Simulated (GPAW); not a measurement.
# 1T-ZrSe2 monolayer in an electric field, part 2 of 2

How does 1T-ZrSe2 monolayer screen a perpendicular field?

GPAW 26.7.0; GPAW, PAW setups; layer in a repeated cell with vacuum, relaxation of atoms and in-plane cell (the session's first sound run).

So far. Step 8 (Field on): The dipole is now 0.0360 e Å, against 5.2e-4 in the run without a field.

**9. In a field (continued)**

Level of this step: GPAW, PAW setups; slab in vacuum (GPAW).

The electrostatic potential energy of an electron (without an applied field's), less the Fermi level, planar mean by z:

z (Å), electrostatic potential energy of an electron (without an applied field's), less the Fermi level, planar mean (eV) and a bar from the least value:
```
      0.0        5.4 #############################
      0.5        5.9 ##############################
      1.0        5.9 ##############################
      1.5        5.9 ##############################
      2.0        5.9 ##############################
      2.5        5.9 ##############################
      3.0        5.9 ##############################
      3.5        5.9 ##############################
      4.0        5.9 ##############################
      4.5        5.9 ##############################
      5.0        5.9 ##############################
      5.5        5.9 ##############################
      6.0        5.9 ##############################
      6.5        5.9 ##############################
      7.0        5.8 ##############################
      7.5        5.4 #############################
      8.0        3.8 ###########################
      8.5       -2.9 ##################
      9.0      -14.1 ##
      9.5       -6.3 #############
     10.0       -7.2 ############
     10.5      -15.6 
     11.0      -10.2 #######
     11.5       -5.4 ##############
     12.0      -13.4 ###
     12.5       -7.8 ###########
     13.0        1.6 ########################
     13.5        4.2 ############################
     14.0        4.7 ############################
     14.5        4.8 ############################
     15.0        4.9 #############################
     15.5        4.9 #############################
     16.0        4.9 #############################
     16.5        4.9 #############################
     17.0        4.9 #############################
     17.5        4.9 #############################
     18.0        4.9 #############################
     18.5        4.9 #############################
     19.0        4.9 #############################
     19.5        4.9 #############################
     20.0        4.9 #############################
     20.5        4.9 #############################
     21.0        5.2 #############################
```

The dipole is now 0.0721 e Å, against 5.2e-4 in the run without a field.

**10. In a field**

Input file run.py:

```python
import json
import numpy as np
from ase import Atoms
from gpaw import GPAW, PW
from gpaw.external import ConstantElectricField

slab = Atoms(
    ['Se', 'Zr', 'Se'],
    positions=[
        [1.89804, 1.09584, 9.00000],
        [0.00000, -0.00000, 10.58106],
        [-0.00000, 2.19166, 12.16214]],
    cell=[[3.79607, -0.0, 0.0], [-1.89804, 3.2875, 0.0], [0.0, 0.0, 21.1621]],
    pbc=[True, True, False])

slab.calc = GPAW(mode=PW(400), xc='PBE', kpts={'size': (9, 9, 1), 'gamma': True},
                 occupations={'name': 'fermi-dirac', 'width': 0.05}, nbands='160%',
                 convergence={'density': 1e-05}, maxiter=200,
                 poissonsolver={'dipolelayer': 'xy'},
                 external=ConstantElectricField(0.3, [0, 0, 1]),
                 symmetry={'tolerance': 1e-3}, txt='slab.txt')
result = {}
energy = slab.get_potential_energy()
fermi = slab.calc.get_fermi_level()
v = slab.calc.get_electrostatic_potential().mean((0, 1)) - fermi
n = slab.calc.get_pseudo_density().mean((0, 1))
L = slab.cell[2, 2]
z = np.arange(len(v)) * L / len(v)
low, high = slab.positions[:, 2].min(), slab.positions[:, 2].max()
below, above = np.interp([low - 6.8, high + 6.8], z, v)
slopes = [np.interp(x, z, np.gradient(v, z)) for x in (low - 6.8, high + 6.8)]
eps = np.array([[slab.calc.get_eigenvalues(k, s) for k in range(len(slab.calc.get_ibz_k_points()))]
                for s in range(slab.calc.get_number_of_spins())]) - fermi
top, bottom = eps[eps < 0].max(), eps[eps > 0].min()
dipole = slab.get_dipole_moment()[2]
print(f'energy {energy:.4f} eV, Fermi level {fermi:.4f} eV, dipole {dipole:.5f} e A')
print(f'potential 6.8 A off the faces, from the Fermi level: lower {below:.4f} eV, upper {above:.4f} eV')
print(f'slope of the potential there: lower {slopes[0]:.5f}, upper {slopes[1]:.5f} eV/A')
print(f'nearest levels on the mesh: {top:.4f} and {bottom:.4f} eV')
print('magnetic moment', round(slab.get_magnetic_moment(), 3))
result.update(energy=energy, fermi=fermi, dipole=dipole, below=below, above=above, slopes=slopes, edges=[top, bottom],
              z=z.tolist(), v=v.tolist(), n=n.tolist(), positions=slab.positions.tolist(),
              forces=slab.get_forces(apply_constraint=False).tolist(), moments=slab.get_magnetic_moments().tolist())
json.dump(result, open('result.json', 'w'))
```

On the command line:

```console
> OMP_NUM_THREADS=1 OPENBLAS_NUM_THREADS=1 python run.py
```

Log:

```text
energy -18.4105 eV, Fermi level -2.1225 eV, dipole 0.10815 e A
potential 6.8 A off the faces, from the Fermi level: lower 6.1827 eV, upper 4.6146 eV
slope of the potential there: lower -0.00002, upper 0.00002 eV/A
nearest levels on the mesh: -0.2325 and 0.2902 eV
magnetic moment 0.0
```

Wall time 61 s (1 thread of Arm Neoverse V2, shared host); peak memory 0.29 GiB.

The dipole is now 0.108 e Å, against 5.2e-4 in the run without a field.

**11. The series**

The members are put on one axis.

This step: induced dipole against applied field (GPAW 26.7.0).

Dipole along the normal against field:

```tsv
field (V/Å)	dipole along the normal (e·Å)
-0.200	-0.0721
-0.100	-0.0360
-0.050	-0.0180
0.000	5.2e-4
0.050	0.0180
0.100	0.0360
0.200	0.0721
0.300	0.108
```

**12. A changed run**

One more run, with changed settings.

This step: GPAW, PAW setups; slab in vacuum (GPAW 26.7.0).

run.py, as its differences from that of step 10:

```diff
@@ -4,3 +4,2 @@
 from gpaw import GPAW, PW
-from gpaw.external import ConstantElectricField
 
@@ -15,7 +14,6 @@
 
-slab.calc = GPAW(mode=PW(400), xc='PBE', kpts={'size': (9, 9, 1), 'gamma': True},
+slab.calc = GPAW(mode=PW(400), xc='PBE', kpts={'size': (1, 1, 1), 'gamma': True},
                  occupations={'name': 'fermi-dirac', 'width': 0.05}, nbands='160%',
-                 convergence={'density': 1e-05}, maxiter=200,
+                 convergence={'density': 1e-05}, maxiter=50,
                  poissonsolver={'dipolelayer': 'xy'},
-                 external=ConstantElectricField(0.3, [0, 0, 1]),
                  symmetry={'tolerance': 1e-3}, txt='slab.txt')
```

Log:

```text
energy -11.0165 eV, Fermi level -1.9775 eV, dipole 0.00052 e A
potential 6.8 A off the faces, from the Fermi level: lower 5.4846 eV, upper 5.4793 eV
slope of the potential there: lower -0.00002, upper 0.00002 eV/A
nearest levels on the mesh: -0.4564 and 0.4560 eV
magnetic moment 0.0
```

It took 3.3 s on 1 thread; peak memory 0.17 GiB.

The run finished. A setting was moved off its sound value on purpose, so it serves as a test and not as the result.

The fault put into the input: one k-point (kpts = [1, 1]).

The two runs compared:

```tsv
quantity	this run	sound run	difference
upper work function (eV)	5.4793	5.3906	0.0888
lower work function (eV)	5.4846	5.3959	0.0888
upper ionisation energy (eV)	5.9357	5.6229	0.313
```

The two runs differ clearly in the upper ionisation energy: 5.94 eV against 5.62 eV.

**13. Outcome**

```yaml
work_function_upper_and_lower_face_fermi_level_placed_in_the_gap_by_the_smearing: 5.391 and 5.396 eV
ionisation_energy_from_the_upper_face_highest_filled_level_on_the_mesh: 5.62 eV
electron_affinity_from_the_upper_face_lowest_empty_kohn_sham_level_on_the_mesh: 5.10 eV
dipole_along_the_normal: 5.2e-4 e Å, near the numerical noise
induced_dipole_per_field: 0.360 e Å per V/Å
out_of_plane_polarisability_per_area_alpha_eps_0_a: 5.23 Å
```

The field induces 0.360 e Å per V/Å, a polarisable thickness α/(ε0 A) of 5.23 Å beside 3.16 Å between the outermost nuclei. A perfect conductor would give the distance between its two image planes; a dielectric of thickness t gives t(1 - 1/ε). The levels nearest the Fermi level on the mesh lie 0.522 eV apart, so the slab is gapped there: the smearing puts the Fermi level inside the gap, and from either face the ionisation energy is the work function plus 0.23 eV. Both are Kohn-Sham levels on the mesh, and semilocal gaps are too small, so the affinity tends to come out too large and the ionisation energy too small. The induced dipole is linear in the field over this range. The small printed dipole stands for a step of -7.6 meV from the lower to the upper face, and the probes find -5.3 meV; values this small are near the numerical noise of both. The layer's cell and atoms come from the relaxation; spin-orbit coupling and temperature are left out.

[Logs are printed without paths, hosts, clocks, repeated set-up lines and the standing remarks that a program may print on its own settings, such as how far it seeks lower states.]

[Hosts, paths, dates, database ids (printed as entryN), source tags and the programs' standing remarks are cut or masked in the printed files.]
